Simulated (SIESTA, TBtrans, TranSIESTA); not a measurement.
# Transport through Ir(111) with the stacking steps -

Aim: how much does the transmission of Ir(111) with the stacking steps - hang on the level of theory, and what does each level cost? The current runs along the third cell vector; the first and last atoms are layers of the leads.

Calculated with SIESTA 5.4.2, TranSIESTA 5.4.2 and TBtrans 5.4.2; PBE, numerical atomic orbitals (DZP), PseudoDojo norm-conserving files converted to PSML; other levels are named step by step, in the first sound run; inputs show where later runs differ.

Most raw output is cut from this account.

## (1) The starting structure

The cell holds 14 atoms: 14 Ir. Its edges and angles: a = 2.737 Å, b = 2.737 Å, c = 31.281 Å, α = 90.0°, β = 90.0°, γ = 60.0°. Regions: left electrode layer, 3 atoms (3 Ir); scattering region, 8 atoms (8 Ir); right electrode layer, 3 atoms (3 Ir). The structure's axis is c.

Structure file:

```xyz
14
Lattice="2.7365 0.0000 0.0000 1.3683 2.3699 0.0000 0.0000 0.0000 31.2808" Properties=species:S:1:pos:R:3 pbc="T T T"
Ir    0.0000    0.0000    1.1172
Ir    1.3683    0.7900    3.3515
Ir    2.7365    1.5799    5.5859
Ir    0.0000    0.0000    7.8202
Ir    1.3683    0.7900   10.0546
Ir    2.7365    1.5799   12.2889
Ir    1.3683    0.7900   14.5232
Ir    2.7365    1.5799   16.7576
Ir    0.0000    0.0000   18.9919
Ir    1.3683    0.7900   21.2263
Ir    2.7365    1.5799   23.4606
Ir    0.0000    0.0000   25.6950
Ir    1.3683    0.7900   27.9293
Ir    2.7365    1.5799   30.1637
```

## (2) Bulk run of the lead

The half-infinite leads enter through self-energies, which come from the Hamiltonian of one bulk principal layer. This run also gives the lead's Fermi level, to which the junction is matched.

Input file ELEC.fdf:

```
SystemLabel ELEC
NumberOfAtoms 3
NumberOfSpecies 1
%block ChemicalSpeciesLabel
  1 77 Ir
%endblock ChemicalSpeciesLabel
LatticeConstant 1.0 Ang
%block LatticeVectors
  2.736503 0.000000 0.000000
  1.368252 2.369881 0.000000
  0.000000 0.000000 6.703037
%endblock LatticeVectors
AtomicCoordinatesFormat Ang
%block AtomicCoordinatesAndAtomicSpecies
  0.000000 0.000000 1.117173 1
  1.368252 0.789960 3.351518 1
  2.736503 1.579921 5.585864 1
%endblock AtomicCoordinatesAndAtomicSpecies
XC.Functional GGA
XC.Authors PBE
PAO.BasisSize DZP
PAO.EnergyShift 0.01 Ry
PAO.SplitNorm 0.15
Mesh.Cutoff 300 Ry
ElectronicTemperature 300 K
Spin non-polarized
MaxSCFIterations 200
SCF.MustConverge true
SCF.DM.Tolerance 0.0001
SCF.H.Tolerance 0.001 eV
SCF.Mixer.Method Pulay
SCF.Mixer.Weight 0.05
SCF.Mixer.History 10
WriteMullikenPop 1
%block kgrid.MonkhorstPack
  10 0 0 0.0
  0 10 0 0.0
  0 0 14 0.0
%endblock kgrid.MonkhorstPack
Diag.ParallelOverK true
TS.HS.Save true
TS.DE.Save true
```

The run is started by

```bash
> OMP_NUM_THREADS=1 mpirun -n 4 siesta ELEC.fdf > dzp.lead.out
```

Wall time 12 s (4 MPI ranks of Arm Neoverse V2, shared host); peak memory 0.66 GiB.

Numbers from this step:

* free energy: -9397.3442 eV
* Fermi energy: -1.320 eV
* orbitals: 57
* largest coupling past the next principal layer: 0 eV

SIESTA lists orbital radii in bohr. The longest on the lead's atoms, 5.96 bohr, is 3.15 Å, so two such orbitals overlap up to 6.31 Å; the nearest atoms of layers two apart are 9.08 Å apart. The projectors of the pseudopotentials let the Hamiltonian reach a little farther than the overlap.

The open system couples each principal layer to its neighbours alone. The stored Hamiltonian has no element past the next layer.

## (3) The junction at zero bias, case PBE, DZP

This step: PBE, numerical atomic orbitals (DZP), PseudoDojo norm-conserving files converted to PSML; open system by non-equilibrium Green functions (TranSIESTA 5.4.2).

The scattering region is made self-consistent with the leads attached; the density comes from a contour in the complex plane, and the charge is free to flow in or out.

Input file DEV.fdf:

```
SystemLabel DEV
NumberOfAtoms 14
NumberOfSpecies 1
%block ChemicalSpeciesLabel
  1 77 Ir
%endblock ChemicalSpeciesLabel
LatticeConstant 1.0 Ang
%block LatticeVectors
  2.736503 0.000000 0.000000
  1.368252 2.369881 0.000000
  0.000000 0.000000 31.280838
%endblock LatticeVectors
AtomicCoordinatesFormat Ang
%block AtomicCoordinatesAndAtomicSpecies
  0.000000 0.000000 1.117173 1
  1.368252 0.789960 3.351518 1
  2.736503 1.579921 5.585864 1
  0.000000 0.000000 7.820209 1
  1.368252 0.789960 10.054555 1
  2.736503 1.579921 12.288900 1
  1.368252 0.789960 14.523246 1
  2.736503 1.579921 16.757592 1
  0.000000 0.000000 18.991937 1
  1.368252 0.789960 21.226283 1
  2.736503 1.579921 23.460628 1
  0.000000 0.000000 25.694974 1
  1.368252 0.789960 27.929319 1
  2.736503 1.579921 30.163665 1
%endblock AtomicCoordinatesAndAtomicSpecies
XC.Functional GGA
XC.Authors PBE
PAO.BasisSize DZP
PAO.EnergyShift 0.01 Ry
PAO.SplitNorm 0.15
Mesh.Cutoff 300 Ry
ElectronicTemperature 300 K
Spin non-polarized
MaxSCFIterations 200
SCF.MustConverge true
SCF.DM.Tolerance 0.002
SCF.H.Tolerance 0.03 eV
TS.SCF.DM.Tolerance 0.0001
TS.SCF.H.Tolerance 2.205e-04 Ry
SCF.Mixer.Method Pulay
SCF.Mixer.Weight 0.05
SCF.Mixer.History 10
WriteMullikenPop 1
%block kgrid.MonkhorstPack
  10 0 0 0.0
  0 10 0 0.0
  0 0 2 0.0
%endblock kgrid.MonkhorstPack
%block TS.Elecs
  Left
  Right
%endblock TS.Elecs
%block TS.Elec.Left
  HS ELEC.TSHS
  DM-init bulk
  chemical-potential Left
  semi-inf-direction -A3
  electrode-position 1
  bulk true
  Eta 0.0001 eV
  Out-of-core true
  tbt.Out-of-core false
%endblock TS.Elec.Left
%block TS.Elec.Right
  HS ELEC.TSHS
  DM-init bulk
  chemical-potential Right
  semi-inf-direction +A3
  electrode-position end -1
  bulk true
  Eta 0.0001 eV
  Out-of-core true
  tbt.Out-of-core false
%endblock TS.Elec.Right
%block TS.ChemPots
  Left
  Right
%endblock TS.ChemPots
%block TS.ChemPot.Left
  mu V/2
  contour.eq
    begin
      C-Left
      T-Left
    end
%endblock TS.ChemPot.Left
%block TS.Contour.C-Left
  part circle
  from -120.0 eV + V/2 to -10 kT + V/2
  points 40
  method g-legendre
%endblock TS.Contour.C-Left
%block TS.Contour.T-Left
  part tail
  from prev to inf
  points 10
  method g-fermi
%endblock TS.Contour.T-Left
%block TS.ChemPot.Right
  mu -V/2
  contour.eq
    begin
      C-Right
      T-Right
    end
%endblock TS.ChemPot.Right
%block TS.Contour.C-Right
  part circle
  from -120.0 eV - V/2 to -10 kT - V/2
  points 40
  method g-legendre
%endblock TS.Contour.C-Right
%block TS.Contour.T-Right
  part tail
  from prev to inf
  points 10
  method g-fermi
%endblock TS.Contour.T-Right
TS.Elecs.Neglect.Principal true
TS.Contours.Eq.Pole 2.5 eV
%block TS.Contours.nEq
  neq
%endblock TS.Contours.nEq
%block TS.Contour.nEq.neq
  part line
  from -|V|/2 - 5 kT to |V|/2 + 5 kT
  delta 0.02 eV
  method mid-rule
%endblock TS.Contour.nEq.neq
Diag.ParallelOverK true
SaveElectrostaticPotential true
DM.UseSaveDM true
SolutionMethod transiesta
TS.Voltage 0 eV
TS.SCF.dQ.Converge false
TS.Contours.nEq.Eta 0.005 eV
```

The run is started by

```bash
> OMP_NUM_THREADS=1 mpirun -n 4 siesta DEV.fdf > dzp.scf0.out
```

It took 1.7 min on 4 MPI ranks; peak memory 0.94 GiB.

This step gave:

```
orbitals                         : 266
excess charge of the open region : 9.25e-4 e
```

The open region is not held to a fixed charge; it ends 9.3e-4 electron over neutrality, which is small.

## (4) Transmission at zero bias, case PBE, DZP

This step: PBE, numerical atomic orbitals (DZP), PseudoDojo norm-conserving files converted to PSML; open system by non-equilibrium Green functions (TBtrans 5.4.2).

T(E) comes from the Green function of the saved Hamiltonian with both leads attached, energy by energy.

Input file TBT.fdf:

```
TS.Voltage 0 eV
%block TBT.k
  18 0 0 0.0
  0 18 0 0.0
  0 0 1 0.0
%endblock TBT.k
%block TBT.Contour.line
  from -1.02 eV to 1.02 eV
  delta 0.04 eV
  method mid-rule
%endblock TBT.Contour.line
TBT.T.Bulk true
TBT.DOS.Gf true
TBT.T.Eig 0
TBT.Elecs.Eta 0.0001 eV
%include DEV.fdf
```

The run is started by

```bash
> OMP_NUM_THREADS=1 mpirun -n 4 tbtrans TBT.fdf > dzp.tbt0.out
```

Elapsed: 48 s, on 4 MPI ranks; peak memory 0.19 GiB.

Numbers from this step:

* transmission at the Fermi level: 1.368
* open channels of the lead: 1.690
* conductance: 1.352 G₀
* conductance per area: 1.62e15 S/m²
* thermopower: -4.400 μV/K

One spin. The transmission by energy, zero at the Fermi level:

| energy (eV) | transmission |
| --- | --- |
| -1.000 | 0.991 |
| -0.960 | 1.04 |
| -0.880 | 1.08 |
| -0.840 | 1.08 |
| -0.800 | 1.07 |
| -0.720 | 1.15 |
| -0.680 | 1.18 |
| -0.640 | 1.20 |
| -0.560 | 1.20 |
| -0.520 | 1.15 |
| -0.440 | 1.15 |
| -0.400 | 1.19 |
| -0.360 | 1.16 |
| -0.280 | 1.13 |
| -0.240 | 1.14 |
| -0.200 | 1.14 |
| -0.120 | 1.17 |
| -0.080 | 1.28 |
| -0.040 | 1.32 |
| 0.000 | 1.37 |
| 0.040 | 1.38 |
| 0.080 | 1.39 |
| 0.120 | 1.41 |
| 0.200 | 1.42 |
| 0.240 | 1.42 |
| 0.280 | 1.44 |
| 0.360 | 1.53 |
| 0.400 | 1.55 |
| 0.440 | 1.61 |
| 0.520 | 1.48 |
| 0.560 | 1.41 |
| 0.640 | 1.48 |
| 0.680 | 1.42 |
| 0.720 | 1.34 |
| 0.800 | 1.19 |
| 0.840 | 1.15 |
| 0.880 | 1.05 |
| 0.960 | 0.860 |
| 1.000 | 0.796 |

At the mean Fermi level; k in fractions of b1, b2. Transmission by k, the first 40 of 164 rows:

| k1 | k2 | weight | t |
| --- | --- | --- | --- |
| -0.4444 | 5.81e-17 | 0.006173 | 1.613 |
| -0.3889 | 3.98e-17 | 0.006173 | 0.992 |
| -0.3333 | 2.59e-17 | 0.006173 | 1.952 |
| -0.2778 | 4.51e-17 | 0.006173 | 1.973 |
| -0.2222 | 2.90e-17 | 0.006173 | 1.961 |
| -0.1667 | 1.29e-17 | 0.006173 | 1.927 |
| -0.1111 | 1.45e-17 | 0.006173 | 1.847 |
| -0.05556 | 7.26e-18 | 0.006173 | 1.685 |
| 0 | 0 | 0.003086 | 1.415 |
| 0.5 | -7.20e-17 | 0.003086 | 1.63 |
| -0.4444 | 0.05556 | 0.006173 | 1.384 |
| -0.3889 | 0.05556 | 0.006173 | 0.9413 |
| -0.3333 | 0.05556 | 0.006173 | 2.755 |
| -0.2778 | 0.05556 | 0.006173 | 1.806 |
| -0.2222 | 0.05556 | 0.006173 | 1.948 |
| -0.1667 | 0.05556 | 0.006173 | 1.932 |
| -0.1111 | 0.05556 | 0.006173 | 1.894 |
| -0.05556 | 0.05556 | 0.006173 | 1.814 |
| 0 | 0.05556 | 0.006173 | 1.685 |
| 0.05556 | 0.05556 | 0.006173 | 1.685 |
| 0.1111 | 0.05556 | 0.006173 | 1.814 |
| 0.1667 | 0.05556 | 0.006173 | 1.894 |
| 0.2222 | 0.05556 | 0.006173 | 1.932 |
| 0.2778 | 0.05556 | 0.006173 | 1.948 |
| 0.3333 | 0.05556 | 0.006173 | 1.806 |
| 0.3889 | 0.05556 | 0.006173 | 2.755 |
| 0.4444 | 0.05556 | 0.006173 | 0.9413 |
| 0.5 | 0.05556 | 0.006173 | 1.384 |
| -0.4444 | 0.1111 | 0.006173 | 0.991 |
| -0.3889 | 0.1111 | 0.006173 | 1.238 |
| -0.3333 | 0.1111 | 0.006173 | 1.157 |
| -0.2778 | 0.1111 | 0.006173 | 1.507 |
| -0.2222 | 0.1111 | 0.006173 | 1.265 |
| -0.1667 | 0.1111 | 0.006173 | 1.904 |
| -0.1111 | 0.1111 | 0.006173 | 1.909 |
| -0.05556 | 0.1111 | 0.006173 | 1.894 |
| 0 | 0.1111 | 0.006173 | 1.847 |
| 0.05556 | 0.1111 | 0.006173 | 1.814 |
| 0.1111 | 0.1111 | 0.006173 | 1.847 |
| 0.1667 | 0.1111 | 0.006173 | 1.894 |

Mulliken DOS an atom, one spin over height of the atomic layer and energy from the Fermi level.

Ten even steps from '0' (0.29 states/eV) to '9' (2.17 states/eV), each cell a mean:
```
11111111
22222222
32332223
32222323
32222233
22222222
22222112
22222111
11111111
21111122
11111111
01111011
00110000
00000000
00000000
01111001
10110111
11111111
11001111
25995211
00000000
01001000
```
Columns: height of the atomic layer (Å) from 7.82 to 23.5; rows upwards: energy from the Fermi level (eV) from -1 to 1.

One spin. Open channels of the lead against energy, zero at the Fermi level:

| energy (eV) | open channels of the lead |
| --- | --- |
| -1.000 | 1.54 |
| -0.960 | 1.54 |
| -0.880 | 1.50 |
| -0.840 | 1.50 |
| -0.800 | 1.50 |
| -0.720 | 1.54 |
| -0.680 | 1.59 |
| -0.640 | 1.65 |
| -0.560 | 1.71 |
| -0.520 | 1.63 |
| -0.440 | 1.52 |
| -0.400 | 1.56 |
| -0.360 | 1.52 |
| -0.280 | 1.45 |
| -0.240 | 1.45 |
| -0.200 | 1.45 |
| -0.120 | 1.45 |
| -0.080 | 1.52 |
| -0.040 | 1.58 |
| 0.000 | 1.69 |
| 0.040 | 1.69 |
| 0.080 | 1.71 |
| 0.120 | 1.75 |
| 0.200 | 1.78 |
| 0.240 | 1.78 |
| 0.280 | 1.75 |
| 0.360 | 1.87 |
| 0.400 | 1.86 |
| 0.440 | 1.99 |
| 0.520 | 2.04 |
| 0.560 | 1.97 |
| 0.640 | 2.02 |
| 0.680 | 1.97 |
| 0.720 | 1.91 |
| 0.800 | 1.75 |
| 0.840 | 1.69 |
| 0.880 | 1.56 |
| 0.960 | 1.25 |
| 1.000 | 1.16 |

One spin; device region. Density of states, device against energy, zero at the Fermi level; read off at these points:

| energy (eV) | density of states, device (states/eV) |
| --- | --- |
| -1.000 | 4.04 |
| -0.960 | 3.15 |
| -0.880 | 3.31 |
| -0.840 | 3.15 |
| -0.800 | 17.4 |
| -0.720 | 3.43 |
| -0.680 | 4.85 |
| -0.640 | 4.57 |
| -0.560 | 4.26 |
| -0.520 | 4.38 |
| -0.440 | 3.95 |
| -0.400 | 3.84 |
| -0.360 | 3.62 |
| -0.280 | 2.87 |
| -0.240 | 2.80 |
| -0.200 | 2.77 |
| -0.120 | 4.63 |
| -0.080 | 3.67 |
| -0.040 | 4.64 |
| 0.000 | 4.31 |
| 0.040 | 4.22 |
| 0.080 | 4.69 |
| 0.120 | 5.48 |
| 0.200 | 4.66 |
| 0.240 | 4.30 |
| 0.280 | 4.42 |
| 0.360 | 5.43 |
| 0.400 | 5.31 |
| 0.440 | 5.90 |
| 0.520 | 6.41 |
| 0.560 | 6.37 |
| 0.640 | 6.75 |
| 0.680 | 6.73 |
| 0.720 | 6.63 |
| 0.760 | 7.43 |
| 0.800 | 7.28 |
| 0.840 | 6.23 |
| 0.880 | 6.11 |
| 0.960 | 4.87 |
| 1.000 | 4.23 |

The conductance is 1.35 G0. By hand: With G0 = 2e²/h = 77.48 µS, G = 1.35 × 77.48 µS = 105 µS, a resistance of 9.54 kΩ a cell. Mott's formula S = −(π²k²T/3e) d ln T/dE has the factor 7.33 µV/K × eV at 300 K; T(−0.05 eV) = 1.310 and T(+0.05 eV) = 1.385 give a slope of 0.561 per eV and S ≈ -4.11 µV/K, against -4.40 from the full integral. Per area that is a resistance of 6.2e-4 Ω µm², or 0.112 fΩ m² once the contact resistance of the lead's 1.650 channels (thermal mean) is taken off.

## (5) The junction at zero bias, case basis SZ

This step: PBE, numerical atomic orbitals (SZ), PseudoDojo norm-conserving files converted to PSML; open system by non-equilibrium Green functions (TranSIESTA 5.4.2).

Changed here: basis SZ. A smaller basis is cheaper as a rule and a larger one more complete; the conductance shows what that is worth. The electrode was run again at this level first.

Changes to DEV.fdf since step 3:

```diff
@@ -31,3 +31,3 @@
 XC.Authors PBE
-PAO.BasisSize DZP
+PAO.BasisSize SZ
 PAO.EnergyShift 0.01 Ry
```

The run is started by

```bash
> OMP_NUM_THREADS=1 mpirun -n 4 siesta DEV.fdf > sz.scf0.out
```

Wall time 24 s (4 MPI ranks); peak memory 0.72 GiB.

The open region is not held to a fixed charge; it ends 3.8e-4 electron under neutrality, which is small.

## (6) Transmission at zero bias, case basis SZ

This step: PBE, numerical atomic orbitals (SZ), PseudoDojo norm-conserving files converted to PSML; open system by non-equilibrium Green functions (TBtrans 5.4.2).

TBT.fdf is that of step 4.

The run is started by

```bash
> OMP_NUM_THREADS=1 mpirun -n 4 tbtrans TBT.fdf > sz.tbt0.out
```

Elapsed: 9.9 s, on 4 MPI ranks; peak memory 0.18 GiB.

One spin. Transmission against energy, zero at the Fermi level:

energy (eV), transmission and a bar from the least value:
```
   -1.000       1.88 ##############################
   -0.920       1.89 ##############################
   -0.800       1.85 #############################
   -0.720       1.85 #############################
   -0.600       1.67 #########################
   -0.520       1.57 #######################
   -0.440       1.49 #####################
   -0.320       1.54 ######################
   -0.240       1.56 #######################
   -0.160       1.58 #######################
   -0.120       1.58 #######################
   -0.040       1.54 #######################
    0.000       1.54 ######################
    0.040       1.50 ######################
    0.160       1.40 ####################
    0.240       1.43 ####################
    0.320       1.36 ###################
    0.440       1.18 ###############
    0.520       1.00 ###########
    0.600       0.90 #########
    0.720       0.72 #####
    0.800       0.66 ####
    0.920       0.56 ##
    1.000       0.49
```

The conductance is 1.53 G0, 13 % over that of the case PBE, DZP. Per area that is a resistance of 5.5e-4 Ω µm², or 0.105 fΩ m² once the contact resistance of the lead's 1.885 channels (thermal mean) is taken off.

## (7) Self-consistent junction, 0 V, case periodic cell

This step: PBE, numerical atomic orbitals (DZP), PseudoDojo norm-conserving files converted to PSML; periodic run of the junction (SIESTA 5.4.2).

Changed here: periodic cell. A periodic run needs no contour and no self-energies in its cycle; at zero bias it agrees with the open one where the leads screen well.

Changes to DEV.fdf since step 5:

```diff
@@ -31,3 +31,3 @@
 XC.Authors PBE
-PAO.BasisSize SZ
+PAO.BasisSize DZP
 PAO.EnergyShift 0.01 Ry
@@ -39,6 +39,4 @@
 SCF.MustConverge true
-SCF.DM.Tolerance 0.002
-SCF.H.Tolerance 0.03 eV
-TS.SCF.DM.Tolerance 0.0001
-TS.SCF.H.Tolerance 2.205e-04 Ry
+SCF.DM.Tolerance 0.0001
+SCF.H.Tolerance 0.001 eV
 SCF.Mixer.Method Pulay
@@ -136,5 +134,3 @@
 DM.UseSaveDM true
-SolutionMethod transiesta
-TS.Voltage 0 eV
-TS.SCF.dQ.Converge false
-TS.Contours.nEq.Eta 0.005 eV
+SolutionMethod diagon
+TS.HS.Save true
```

The run is started by

```bash
> OMP_NUM_THREADS=1 mpirun -n 4 siesta DEV.fdf > periodic.scf0.out
```

Wall time 69 s (4 MPI ranks); peak memory 0.94 GiB.

Counted from each run's Fermi level, the end layer's on-site energies lie 0.0053 eV from those of the bulk electrode, a small step on average.

## (8) Transmission at zero bias, case periodic cell

This step: PBE, numerical atomic orbitals (DZP), PseudoDojo norm-conserving files converted to PSML; Hamiltonian of the periodic cell between leads' self-energies (TBtrans 5.4.2).

Changes to TBT.fdf since step 6:

```diff
@@ -1,2 +1,3 @@
 TS.Voltage 0 eV
+TBT.HS DEV.TSHS
 %block TBT.k
```

The run is started by

```bash
> OMP_NUM_THREADS=1 mpirun -n 4 tbtrans TBT.fdf > periodic.tbt0.out
```

Wall time 48 s (4 MPI ranks); peak memory 0.21 GiB.

One spin. Table of transmission by energy, zero at the Fermi level:

| energy (eV) | transmission |
| --- | --- |
| -1.000 | 0.989 |
| -0.960 | 1.04 |
| -0.880 | 1.08 |
| -0.840 | 1.08 |
| -0.800 | 1.07 |
| -0.720 | 1.15 |
| -0.680 | 1.19 |
| -0.640 | 1.20 |
| -0.560 | 1.20 |
| -0.520 | 1.15 |
| -0.440 | 1.15 |
| -0.400 | 1.18 |
| -0.360 | 1.16 |
| -0.280 | 1.13 |
| -0.240 | 1.13 |
| -0.200 | 1.14 |
| -0.120 | 1.17 |
| -0.080 | 1.28 |
| -0.040 | 1.32 |
| 0.000 | 1.37 |
| 0.040 | 1.38 |
| 0.080 | 1.39 |
| 0.120 | 1.41 |
| 0.200 | 1.42 |
| 0.240 | 1.42 |
| 0.280 | 1.44 |
| 0.360 | 1.53 |
| 0.400 | 1.55 |
| 0.440 | 1.61 |
| 0.520 | 1.49 |
| 0.560 | 1.41 |
| 0.640 | 1.48 |
| 0.680 | 1.42 |
| 0.720 | 1.35 |
| 0.800 | 1.20 |
| 0.840 | 1.16 |
| 0.880 | 1.05 |
| 0.960 | 0.863 |
| 1.000 | 0.803 |

The conductance is 1.35 G0, within 0.5 % of that of the case PBE, DZP. By hand: Mott's formula S = −(π²k²T/3e) d ln T/dE has the factor 7.33 µV/K × eV at 300 K; T(−0.05 eV) = 1.311 and T(+0.05 eV) = 1.385 give a slope of 0.554 per eV and S ≈ -4.06 µV/K, against -4.41 from the full integral. Per area that is a resistance of 6.2e-4 Ω µm², or 0.112 fΩ m² once the contact resistance of the lead's 1.650 channels (thermal mean) is taken off.

## (9) The junction at zero bias, case functional LDA

This step: LDA, numerical atomic orbitals (DZP), PseudoDojo norm-conserving files converted to PSML; open system by non-equilibrium Green functions (TranSIESTA 5.4.2).

Changed here: functional LDA. The functional moves the levels of the channel against the Fermi level. The electrode was run again at this level first.

Changes to DEV.fdf since step 7:

```diff
@@ -29,4 +29,4 @@
 %endblock AtomicCoordinatesAndAtomicSpecies
-XC.Functional GGA
-XC.Authors PBE
+XC.Functional LDA
+XC.Authors PW92
 PAO.BasisSize DZP
@@ -39,4 +39,6 @@
 SCF.MustConverge true
-SCF.DM.Tolerance 0.0001
-SCF.H.Tolerance 0.001 eV
+SCF.DM.Tolerance 0.002
+SCF.H.Tolerance 0.03 eV
+TS.SCF.DM.Tolerance 0.0001
+TS.SCF.H.Tolerance 2.205e-04 Ry
 SCF.Mixer.Method Pulay
@@ -134,3 +136,5 @@
 DM.UseSaveDM true
-SolutionMethod diagon
-TS.HS.Save true
+SolutionMethod transiesta
+TS.Voltage 0 eV
+TS.SCF.dQ.Converge false
+TS.Contours.nEq.Eta 0.005 eV
```

The run is started by

```bash
> OMP_NUM_THREADS=1 mpirun -n 4 siesta DEV.fdf > lda.scf0.out
```

The job ended after 96 s (4 MPI ranks; peak memory 0.93 GiB).

The open region is not held to a fixed charge; it ends 8.8e-4 electron over neutrality, which is small.

## (10) Transmission at zero bias, case functional LDA

This step: LDA, numerical atomic orbitals (DZP), PseudoDojo norm-conserving files converted to PSML; open system by non-equilibrium Green functions (TBtrans 5.4.2).

Changes to TBT.fdf since step 8:

```diff
@@ -1,3 +1,2 @@
 TS.Voltage 0 eV
-TBT.HS DEV.TSHS
 %block TBT.k
```

The run is started by

```bash
> OMP_NUM_THREADS=1 mpirun -n 4 tbtrans TBT.fdf > lda.tbt0.out
```

It took 48 s on 4 MPI ranks; peak memory 0.21 GiB.

One spin. Transmission against energy, zero at the Fermi level:

| energy (eV) | transmission |
| --- | --- |
| -1.000 | 0.992 |
| -0.960 | 1.04 |
| -0.880 | 1.08 |
| -0.840 | 1.08 |
| -0.800 | 1.07 |
| -0.720 | 1.15 |
| -0.680 | 1.19 |
| -0.640 | 1.20 |
| -0.560 | 1.20 |
| -0.520 | 1.14 |
| -0.440 | 1.15 |
| -0.400 | 1.19 |
| -0.360 | 1.15 |
| -0.280 | 1.13 |
| -0.240 | 1.14 |
| -0.200 | 1.14 |
| -0.120 | 1.20 |
| -0.080 | 1.28 |
| -0.040 | 1.32 |
| 0.000 | 1.37 |
| 0.040 | 1.39 |
| 0.080 | 1.39 |
| 0.120 | 1.41 |
| 0.200 | 1.43 |
| 0.240 | 1.43 |
| 0.280 | 1.44 |
| 0.360 | 1.52 |
| 0.400 | 1.54 |
| 0.440 | 1.61 |
| 0.520 | 1.49 |
| 0.560 | 1.37 |
| 0.640 | 1.48 |
| 0.680 | 1.45 |
| 0.720 | 1.40 |
| 0.800 | 1.22 |
| 0.840 | 1.15 |
| 0.880 | 1.05 |
| 0.960 | 0.883 |
| 1.000 | 0.809 |

The conductance is 1.36 G0, within 0.5 % of that of the case PBE, DZP. Per area that is a resistance of 6.2e-4 Ω µm², or 0.111 fΩ m² once the contact resistance of the lead's 1.655 channels (thermal mean) is taken off.

(Part 1 of 2 ends here.)

[Logs are printed without paths, hosts, clocks, repeated set-up lines and the standing remarks that a program may print on its own settings, such as how far it seeks lower states.]

[Hosts, paths, dates, database ids (printed as entryN), source tags and the programs' standing remarks are cut or masked in the printed files.]
